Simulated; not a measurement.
# Dielectric response of CaF2 (111) films, part 3 of 4

Wanted: ε of fluorite CaF2 (111) by finite fields on slabs, and the band edges against the vacuum where run.

Plane-wave DFT, PBEsol, built-in PAW.

So far, gap on the k-mesh (eV): step 2 (relaxation, 6 atoms, units 2) 6.66; step 6 (field on, atoms free, 6 atoms, field 0.05 V/Å) 6.66; step 7 (relaxing in the field, 6 atoms, field -0.05 V/Å) 6.66; step 9 (relaxing the slab, 9 atoms, units 3) 6.74; step 10 (single point, 9 atoms, units 3, field 0.05 V/Å) 6.63.

**11. Single point, 9 atoms, units 3, field -0.05 V/Å**

Input file input.yaml:

```yaml
crystal:
  lattice:
    - [3.8608030283, -2.9e-09, 0.0]
    - [-1.9304015116, 3.3435535029, 0.0]
    - [0.0, 0.0, 25.8808311744]
  atoms:
    - { symbol: F, position: [0.6666666667, 0.3333333333, 0.3502572722] }
    - { symbol: Ca, position: [0.3333333333, 0.6666666667, 0.3804577451] }
    - { symbol: F, position: [0.0, 0.0, 0.4103655428] }
    - { symbol: F, position: [0.3333333333, 0.6666666667, 0.4699604584] }
    - { symbol: Ca, position: [0.0, 0.0, 0.4999999999] }
    - { symbol: F, position: [0.6666666667, 0.3333333333, 0.5300395413] }
    - { symbol: F, position: [0.0, 0.0, 0.5896344572] }
    - { symbol: Ca, position: [0.6666666667, 0.3333333333, 0.6195422549] }
    - { symbol: F, position: [0.3333333333, 0.6666666667, 0.6497427281] }
kpoints:
  mp_grid: { grid: [12, 12, 1] }
hamiltonian:
  xc: pbesol
scf:
  occupations: { method: fixed }
  convergence: { dr2_threshold: 1.0e-10 }
efield:
  axis: 3
  dipole_correction: true
  ramp_position: 0.97
  ramp_width: 0.06
  amplitude: -0.05
output:
  write_potential: true
  write_density: true
  volumetric_format: npy
```

Command:

```bash
> dft run input.yaml --threads 4 --pin off --max-ram 8192MiB --backend cpu --events-out ev --progress --plain --runs-dir out
```

Numbers of over 12 decimals in the logs are rounded to 6 here.

Output:

```text
[...]
Crystal: 9 atoms, lattice volume = 334.091 Å³
Basis set: ecut = 420 eV, 6591 PW (Γ)
Bands: 45, of which v1, the nominal top of the filled ones, is band 36 counted from 1 (35 counted from 0)
Symmetry: 6 space group operations
k-points: 19 of 144 (time reversal used)
[...]
k-point 0: bands = [... 32 lower, -4.1897, -4.1453, -4.0442, -4.0442, 2.7920, 3.1056, 3.9397, 4.3079, ... 5 higher]
  k-point 1: bands = [... 32 lower, -4.1988, -4.1178, -4.0530, -4.0521, 2.9088, 3.2126, 4.0435, 4.3922, ... 5 higher]
  k-point 2: bands = [... 32 lower, -4.1879, -4.0948, -4.0793, -4.0269, 3.2252, 3.5130, 4.3396, 4.5908, ... 5 higher]
  k-point 18: bands = [... 32 lower, -4.1144, -4.0759, -4.0178, -3.8818, 4.4585, 4.5190, 4.8595, 5.0119, ... 5 higher]
[key lines of the parts left out:]
SCF converged after 13 iterations
Free energy (F): -10201.950700 eV
Fermi energy:    -3.836481 eV
Dipole field:    D = -0.010587 V/Å  (p = -0.019547 e·Å, saw-weighted, corrected)
```

Run time: 12 s. Hardware: 4 threads of Arm Neoverse V1, shared host; peak memory 0.78 GiB; 45 s of CPU time.

The dipole is -0.0195 e·Å, and the gap on the mesh 6.628 eV.

**12. Response with the atoms held, 9 atoms, units 3**

This step: plane-wave DFT, PBEsol, built-in PAW; response to a field along the normal, atoms held.

Local field over the applied field, running mean. From the potentials at -0.05 and 0.05 V/Å; running mean over 3.152 Å, taken twice. Local field over applied field against z:

| z (Å) | local field over applied field |
| --- | --- |
| 4.5 | 0.999 |
| 5.0 | 0.995 |
| 5.5 | 0.986 |
| 6.0 | 0.967 |
| 6.5 | 0.933 |
| 7.0 | 0.883 |
| 7.5 | 0.818 |
| 8.0 | 0.743 |
| 8.5 | 0.663 |
| 9.0 | 0.588 |
| 9.5 | 0.525 |
| 10.0 | 0.479 |
| 10.5 | 0.449 |
| 11.0 | 0.433 |
| 11.5 | 0.426 |
| 12.0 | 0.426 |
| 12.5 | 0.426 |
| 13.0 | 0.426 |
| 13.5 | 0.426 |
| 14.0 | 0.426 |
| 14.5 | 0.427 |
| 15.0 | 0.436 |
| 15.5 | 0.455 |
| 16.0 | 0.488 |
| 16.5 | 0.539 |
| 17.0 | 0.605 |
| 17.5 | 0.682 |
| 18.0 | 0.761 |
| 18.5 | 0.835 |
| 19.0 | 0.897 |
| 19.5 | 0.943 |
| 20.0 | 0.973 |
| 20.5 | 0.989 |
| 21.0 | 0.996 |
| 21.5 | 0.999 |

The induced dipole is that of a conductor 5.48 Å thick.

**13. Relaxing in the field, 9 atoms, units 3, field 0.05 V/Å**

This step: plane-wave DFT, PBEsol, built-in PAW.

The same pair of relaxations in the field for this thickness.

input.yaml: that of step 11 with these lines changed.

```diff
@@ -27,3 +27,6 @@
   ramp_width: 0.06
-  amplitude: -0.05
+  amplitude: 0.05
+relax:
+  f_tol: 0.0006
+  max_steps: 70
 output:
```

Output:

```text
[...]
Crystal: 9 atoms, lattice volume = 334.091 Å³
Basis set: ecut = 420 eV, 6591 PW (Γ), exchange–correlation on 54×54×360 points (8 copies of the dense FFT grid, shifted against one another)
Bands: 45, of which v1, the nominal top of the filled ones, is band 36 counted from 1 (35 counted from 0)
Symmetry: 6 space group operations
k-points: 19 of 144 (time reversal used)
[...]
- { symbol: Ca, position: [0.333333, 0.666667, 0.380560] }
    - { symbol: F, position: [0, 0, 0.410344] }
    - { symbol: F, position: [0.333333, 0.666667, 0.469945] }
    - { symbol: Ca, position: [-1.054165214030224e-19, 0, 0.500105] }
    - { symbol: F, position: [0.666667, 0.333333, 0.530025] }
    - { symbol: F, position: [0, 0, 0.589613] }
    - { symbol: Ca, position: [0.666667, 0.333333, 0.619644] }
    - { symbol: F, position: [0.333333, 0.666667, 0.649626] }
[key lines of the parts left out:]
SCF converged after 5 iterations
Free energy (F): -10201.950681 eV
Fermi energy:    -3.877064 eV
Dipole field:    D = 0.016975 V/Å  (p = 0.031341 e·Å, saw-weighted, corrected)
```

The job ended after 25 s (4 threads; peak memory 0.72 GiB; 97 s of CPU time).

No atom moved by 0.005 Å in the relaxation.

The relaxation took 4 steps and lowered the energy by 3.0e-4 eV; the largest force on the free atoms ends at 2.9e-4 eV/Å.

The dipole is 0.0313 e·Å, and the gap on the mesh 6.715 eV.

**14. Relaxing in the field, 9 atoms, units 3, field -0.05 V/Å**

The opposite sign, again from the field-free geometry; the difference of the two cancels what relaxes without a field.

input.yaml: that of step 13 with these lines changed.

```diff
@@ -27,3 +27,3 @@
   ramp_width: 0.06
-  amplitude: 0.05
+  amplitude: -0.05
 relax:
```

Output:

```text
[...]
Crystal: 9 atoms, lattice volume = 334.091 Å³
Basis set: ecut = 420 eV, 6591 PW (Γ), exchange–correlation on 54×54×360 points (8 copies of the dense FFT grid, shifted against one another)
Bands: 45, of which v1, the nominal top of the filled ones, is band 36 counted from 1 (35 counted from 0)
Symmetry: 6 space group operations
k-points: 19 of 144 (time reversal used)
[...]
- { symbol: Ca, position: [0.333333, 0.666667, 0.380356] }
    - { symbol: F, position: [0, 0, 0.410387] }
    - { symbol: F, position: [0.333333, 0.666667, 0.469975] }
    - { symbol: Ca, position: [1.0541638452605917e-19, 0, 0.499895] }
    - { symbol: F, position: [0.666667, 0.333333, 0.530055] }
    - { symbol: F, position: [0, 0, 0.589656] }
    - { symbol: Ca, position: [0.666667, 0.333333, 0.619440] }
    - { symbol: F, position: [0.333333, 0.666667, 0.649861] }
[key lines of the parts left out:]
SCF converged after 5 iterations
Free energy (F): -10201.950681 eV
Fermi energy:    -3.877064 eV
Dipole field:    D = -0.016975 V/Å  (p = -0.031341 e·Å, saw-weighted, corrected)
```

Elapsed: 25 s, on 4 threads; peak memory 0.72 GiB; 96 s of CPU time.

No atom moved by 0.005 Å in the relaxation.

The relaxation took 4 steps and lowered the energy by 3.0e-4 eV; the largest force on the free atoms ends at 2.9e-4 eV/Å.

The dipole is -0.0313 e·Å, and the gap on the mesh 6.715 eV.

**15. Response with the atoms relaxed, 9 atoms, units 3**

This step: plane-wave DFT, PBEsol, built-in PAW; response to a field along the normal, atoms relaxed.

Local field over the applied field, running mean. From the potentials at -0.05 and 0.05 V/Å; running mean over 3.152 Å, taken twice. Local field over applied field against z:

z (Å), local field over applied field and a bar from the least value:
```
      4.5      0.998 ##############################
      5.0      0.993 ##############################
      5.5      0.966 #############################
      6.0      0.936 ############################
      6.5      0.924 ###########################
      7.0      0.836 #########################
      7.5      0.694 ####################
      8.0      0.555 ###############
      8.5      0.436 ###########
      9.0      0.347 ########
      9.5      0.207 ####
     10.0      0.108 
     10.5      0.104 
     11.0      0.113 
     11.5      0.115 
     12.0      0.104 
     12.5      0.110 
     13.0      0.124 #
     13.5      0.106 
     14.0      0.106 
     14.5      0.115 
     15.0      0.112 
     15.5      0.101 
     16.0      0.120 #
     16.5      0.244 #####
     17.0      0.372 #########
     17.5      0.460 ############
     18.0      0.587 ################
     18.5      0.728 #####################
     19.0      0.866 ##########################
     19.5      0.929 ############################
     20.0      0.940 ############################
     20.5      0.976 #############################
     21.0      0.995 ##############################
     21.5      0.999 ##############################
```

The induced dipole is that of a conductor 8.79 Å thick.

**16. Relaxation, 15 atoms, units 5**

This step: plane-wave DFT, PBEsol, built-in PAW.

System of this step: CaF2 (111), 5 units. The cell holds 15 atoms: 10 F and 5 Ca. Its edges and angles: a = 3.861 Å, b = 3.861 Å, c = 32.185 Å, α = 90.0°, β = 90.0°, γ = 120.0°. It derives from CaF2 (fluorite CaF2). Vacuum lies along c.

The next thickness, treated alike, so that differences show the interior and the faces cancel.

Input file input.yaml:

```yaml
crystal:
  lattice:
    - [3.86080303, 0.0, 0.0]
    - [-1.93040151, 3.3435535, 0.0]
    - [0.0, 0.0, 32.185496114]
  atoms:
    - { symbol: F, position: [0.66666667, 0.33333333, 0.2796290593] }
    - { symbol: Ca, position: [0.33333333, 0.66666667, 0.3041147193] }
    - { symbol: F, position: [0.0, 0.0, 0.3286003794] }
    - { symbol: F, position: [0.33333333, 0.66666667, 0.3775716996] }
    - { symbol: Ca, position: [0.0, 0.0, 0.4020573597] }
    - { symbol: F, position: [0.66666667, 0.33333333, 0.4265430198] }
    - { symbol: F, position: [0.0, 0.0, 0.4755143399] }
    - { symbol: Ca, position: [0.66666667, 0.33333333, 0.5] }
    - { symbol: F, position: [0.33333333, 0.66666667, 0.5244856601] }
    - { symbol: F, position: [0.66666667, 0.33333333, 0.5734569802] }
    - { symbol: Ca, position: [0.33333333, 0.66666667, 0.5979426403] }
    - { symbol: F, position: [0.0, 0.0, 0.6224283004] }
    - { symbol: F, position: [0.33333333, 0.66666667, 0.6713996206] }
    - { symbol: Ca, position: [0.0, 0.0, 0.6958852807] }
    - { symbol: F, position: [0.66666667, 0.33333333, 0.7203709407] }
kpoints:
  mp_grid: { grid: [12, 12, 1] }
hamiltonian:
  xc: pbesol
scf:
  occupations: { method: fixed }
  convergence: { dr2_threshold: 1.0e-09 }
efield:
  axis: 3
  dipole_correction: true
  ramp_position: 0.97
  ramp_width: 0.06
relax:
  f_tol: 0.003
  max_steps: 100
output:
  eigenvalues: true
  dos: { projected: true, e_range: [-7, 7] }
  write_potential: true
  write_density: true
  volumetric_format: npy
checkpoint:
  write: rel5.run
  compress: false
  write_wavefunctions: false
```

Output:

```text
[...]
Crystal: 15 atoms, lattice volume = 415.476 Å³
Basis set: ecut = 420 eV, 8195 PW (Γ), exchange–correlation on 54×54×432 points (8 copies of the dense FFT grid, shifted against one another)
Bands: 75, of which v1, the nominal top of the filled ones, is band 60 counted from 1 (59 counted from 0)
Symmetry: 6 space group operations
[...]
- { symbol: F, position: [0.333333, 0.666667, 0.523939] }
    - { symbol: F, position: [0.666667, 0.333333, 0.572631] }
    - { symbol: Ca, position: [0.333333, 0.666667, 0.596584] }
    - { symbol: F, position: [-9.028102808089063e-19, 0, 0.620739] }
    - { symbol: F, position: [0.333333, 0.666667, 0.668611] }
    - { symbol: Ca, position: [-1.7169724574746086e-18, 0, 0.692672] }
    - { symbol: F, position: [0.666667, 0.333333, 0.716957] }
[key lines of the parts left out:]
SCF converged after 8 iterations
Free energy (F): -17003.721249 eV
Fermi energy:    -2.488044 eV
Dipole field:    D = -0.000000 V/Å  (p = -0.000000 e·Å, saw-weighted, corrected)
Work function:   Φ+ = 8.0333 eV   Φ− = 8.0332 eV
```

The job ended after 2 min (4 threads; peak memory 1.2 GiB; 7.8 min of CPU time).

Relaxation path:

| step | energy less that of the first step (eV) | largest force component (eV/Å) |
| --- | --- | --- |
| 1 | 0.0000 | 0.1615 |
| 2 | -0.0158 | 0.0783 |
| 3 | -0.0194 | 0.0181 |
| 4 | -0.0195 | 0.0110 |
| 5 | -0.0195 | 0.0001 |

Forces are held to the 6 operations that the run works with; a distortion that breaks them can't arise in this run.

The atoms that moved most (Å):

| atom | dx | dy | dz | length |
| --- | --- | --- | --- | --- |
| F15 | 0.000 | 0.000 | -0.110 | 0.110 |
| F1 | 0.000 | 0.000 | 0.110 | 0.110 |
| Ca14 | 0.000 | 0.000 | -0.103 | 0.103 |
| Ca2 | 0.000 | 0.000 | 0.103 | 0.103 |
| F3 | 0.000 | 0.000 | 0.090 | 0.090 |
| F13 | 0.000 | 0.000 | -0.090 | 0.090 |
| F4 | 0.000 | 0.000 | 0.054 | 0.054 |
| F12 | 0.000 | 0.000 | -0.054 | 0.054 |

The relaxed structure:

```cif
data_structure
_symmetry_space_group_name_H-M 'P 1'
_symmetry_Int_Tables_number 1
_cell_length_a 3.8608
_cell_length_b 3.8608
_cell_length_c 32.1855
_cell_angle_alpha 90.000
_cell_angle_beta 90.000
_cell_angle_gamma 120.000
_cell_volume 415.48
loop_
_atom_site_label
_atom_site_type_symbol
_atom_site_fract_x
_atom_site_fract_y
_atom_site_fract_z
_atom_site_occupancy
F1 F 0.66667 0.33333 0.28304 1
Ca2 Ca 0.33333 0.66667 0.30733 1
F3 F 0.00000 0.00000 0.33139 1
F4 F 0.33333 0.66667 0.37926 1
Ca5 Ca 0.00000 0.00000 0.40342 1
F6 F 0.66667 0.33333 0.42737 1
F7 F 0.00000 0.00000 0.47606 1
Ca8 Ca 0.66667 0.33333 0.50000 1
F9 F 0.33333 0.66667 0.52394 1
F10 F 0.66667 0.33333 0.57263 1
Ca11 Ca 0.33333 0.66667 0.59658 1
F12 F 0.00000 0.00000 0.62074 1
F13 F 0.33333 0.66667 0.66861 1
Ca14 Ca 0.00000 0.00000 0.69267 1
F15 F 0.66667 0.33333 0.71696 1
```

Running mean over 3.152 Å of the planar mean; the ramp of the sawtooth is left out. Table of electron's electrostatic potential energy less the highest filled level by z:

| z (Å) | electron's electrostatic potential energy less the highest filled level (eV) |
| --- | --- |
| 4 | 8.03 |
| 5 | 8.03 |
| 6 | 8.03 |
| 7 | 7.82 |
| 8 | 5.16 |
| 9 | 1.40 |
| 10 | -0.0600 |
| 11 | -0.287 |
| 12 | -0.324 |
| 13 | -0.160 |
| 14 | -0.293 |
| 15 | -0.307 |
| 16 | -0.168 |
| 17 | -0.288 |
| 18 | -0.309 |
| 19 | -0.174 |
| 20 | -0.299 |
| 21 | -0.307 |
| 22 | -0.109 |
| 23 | 0.863 |
| 24 | 4.45 |
| 25 | 7.57 |
| 26 | 8.02 |
| 27 | 8.03 |
| 28 | 8.03 |

The relaxation took 5 steps and lowered the energy by 0.020 eV; the largest force on the free atoms ends at 1.5e-4 eV/Å.

The gap is 6.80 eV, with the valence edge 8.03 eV and the conduction edge 1.23 eV under the upper vacuum level.

**17. Single point, 15 atoms, units 5, field 0.05 V/Å**

Input file input.yaml:

```yaml
crystal:
  lattice:
    - [3.8608030283, -2.9e-09, 0.0]
    - [-1.9304015116, 3.3435535029, 0.0]
    - [0.0, 0.0, 32.185496114]
  atoms:
    - { symbol: F, position: [0.6666666667, 0.3333333333, 0.2830427227] }
    - { symbol: Ca, position: [0.3333333333, 0.6666666667, 0.3073278698] }
    - { symbol: F, position: [0.0, 0.0, 0.3313886751] }
    - { symbol: F, position: [0.3333333333, 0.6666666667, 0.3792612247] }
    - { symbol: Ca, position: [0.0, 0.0, 0.4034159611] }
    - { symbol: F, position: [0.6666666667, 0.3333333333, 0.4273693782] }
    - { symbol: F, position: [0.0, 0.0, 0.4760607102] }
    - { symbol: Ca, position: [0.6666666667, 0.3333333333, 0.4999999992] }
    - { symbol: F, position: [0.3333333333, 0.6666666667, 0.5239392897] }
    - { symbol: F, position: [0.6666666667, 0.3333333333, 0.5726306226] }
    - { symbol: Ca, position: [0.3333333333, 0.6666666667, 0.5965840377] }
    - { symbol: F, position: [0.0, 0.0, 0.6207387765] }
    - { symbol: F, position: [0.3333333333, 0.6666666667, 0.668611326] }
    - { symbol: Ca, position: [0.0, 0.0, 0.6926721295] }
    - { symbol: F, position: [0.6666666667, 0.3333333333, 0.7169572771] }
kpoints:
  mp_grid: { grid: [12, 12, 1] }
hamiltonian:
  xc: pbesol
scf:
  occupations: { method: fixed }
  convergence: { dr2_threshold: 1.0e-10 }
efield:
  axis: 3
  dipole_correction: true
  ramp_position: 0.97
  ramp_width: 0.06
  amplitude: 0.05
output:
  write_potential: true
  write_density: true
  volumetric_format: npy
```

Output:

```text
[...]
Crystal: 15 atoms, lattice volume = 415.476 Å³
Basis set: ecut = 420 eV, 8195 PW (Γ)
Bands: 75, of which v1, the nominal top of the filled ones, is band 60 counted from 1 (59 counted from 0)
Symmetry: 6 space group operations
k-points: 19 of 144 (time reversal used)
[...]
k-point 0: bands = [... 56 lower, -2.8279, -2.6715, -2.5675, -2.5675, 4.1586, 4.5172, 5.0026, 5.4203, ... 11 higher]
  k-point 1: bands = [... 56 lower, -2.8337, -2.6515, -2.5764, -2.5736, 4.2722, 4.6392, 5.1320, 5.5197, ... 11 higher]
  k-point 2: bands = [... 56 lower, -2.8174, -2.6324, -2.6035, -2.5480, 4.5822, 4.9670, 5.4936, 5.8059, ... 11 higher]
  k-point 18: bands = [... 56 lower, -2.6747, -2.6524, -2.5857, -2.4018, 5.8179, 5.8326, 5.9044, 6.0192, ... 11 higher]
[key lines of the parts left out:]
SCF converged after 13 iterations
Free energy (F): -17003.723185 eV
Fermi energy:    -2.360008 eV
Dipole field:    D = 0.014011 V/Å  (p = 0.032170 e·Å, saw-weighted, corrected)
```

It took 28 s on 4 threads; peak memory 1.2 GiB.

The dipole is 0.0322 e·Å, and the gap on the mesh 6.519 eV.

**18. Atoms held, 15 atoms, units 5, field -0.05 V/Å**

input.yaml: that of step 17 with these lines changed.

```diff
@@ -33,3 +33,3 @@
   ramp_width: 0.06
-  amplitude: 0.05
+  amplitude: -0.05
 output:
```

Output:

```text
[...]
Crystal: 15 atoms, lattice volume = 415.476 Å³
Basis set: ecut = 420 eV, 8195 PW (Γ)
Bands: 75, of which v1, the nominal top of the filled ones, is band 60 counted from 1 (59 counted from 0)
Symmetry: 6 space group operations
k-points: 19 of 144 (time reversal used)
[...]
k-point 0: bands = [... 56 lower, -2.8279, -2.6715, -2.5675, -2.5675, 4.1586, 4.5172, 5.0026, 5.4203, ... 11 higher]
  k-point 1: bands = [... 56 lower, -2.8337, -2.6515, -2.5764, -2.5736, 4.2722, 4.6392, 5.1320, 5.5197, ... 11 higher]
  k-point 2: bands = [... 56 lower, -2.8174, -2.6324, -2.6035, -2.5480, 4.5822, 4.9670, 5.4936, 5.8059, ... 11 higher]
  k-point 18: bands = [... 56 lower, -2.6747, -2.6524, -2.5857, -2.4018, 5.8179, 5.8326, 5.9044, 6.0192, ... 11 higher]
[key lines of the parts left out:]
SCF converged after 13 iterations
Free energy (F): -17003.723185 eV
Fermi energy:    -2.360010 eV
Dipole field:    D = -0.014011 V/Å  (p = -0.032171 e·Å, saw-weighted, corrected)
```

The job ended after 28 s (4 threads; peak memory 1.2 GiB; 1.9 min of CPU time).

The dipole is -0.0322 e·Å, and the gap on the mesh 6.519 eV.

**19. Response with the atoms held, 15 atoms, units 5**

This step: plane-wave DFT, PBEsol, built-in PAW; response to a field along the normal, atoms held.

Local field over the applied field, running mean. From the potentials at -0.05 and 0.05 V/Å; running mean over 3.152 Å, taken twice. Local field over applied field against z:

z (Å), local field over applied field and a bar from the least value:
```
      4.5      0.999 ##############################
      5.0      0.996 ##############################
      5.5      0.987 #############################
      6.0      0.969 ############################
      6.5      0.937 ###########################
      7.0      0.889 ########################
      7.5      0.825 #####################
      8.0      0.750 #################
      8.5      0.670 #############
      9.0      0.594 #########
      9.5      0.530 #####
     10.0      0.482 ###
     10.5      0.451 #
     11.0      0.433 
     11.5      0.427 
     12.0      0.426 
     12.5      0.427 
     13.0      0.428 
     13.5      0.429 
     14.0      0.430 
     14.5      0.431 
     15.0      0.431 
     15.5      0.431 
     16.0      0.431 
     16.5      0.431 
     17.0      0.431 
     17.5      0.431 
     18.0      0.430 
     18.5      0.430 
     19.0      0.429 
     19.5      0.428 
     20.0      0.426 
     20.5      0.426 
     21.0      0.430 
     21.5      0.443 #
     22.0      0.469 ##
     22.5      0.510 ####
     23.0      0.569 #######
     23.5      0.641 ###########
     24.0      0.720 ###############
     24.5      0.798 ###################
     25.0      0.867 #######################
     25.5      0.921 ##########################
     26.0      0.959 ############################
     26.5      0.982 #############################
     27.0      0.993 ##############################
     27.5      0.998 ##############################
     28.0      0.999 ##############################
```

The induced dipole is that of a conductor 9.02 Å thick.

(Continued in part 4 of 4.)

[Logs are printed without paths, hosts, clocks, repeated set-up lines and the standing remarks that a program may print on its own settings, such as how far it seeks lower states.]

[Hosts, paths, dates, database ids (printed as entryN), source tags and the programs' standing remarks are cut or masked in the printed files.]

[Maps of the electrostatic potential energy from the program leave out the sawtooth potential of an applied field or a dipole correction, so their vacuum need not be flat; planar profiles and work functions include it.]
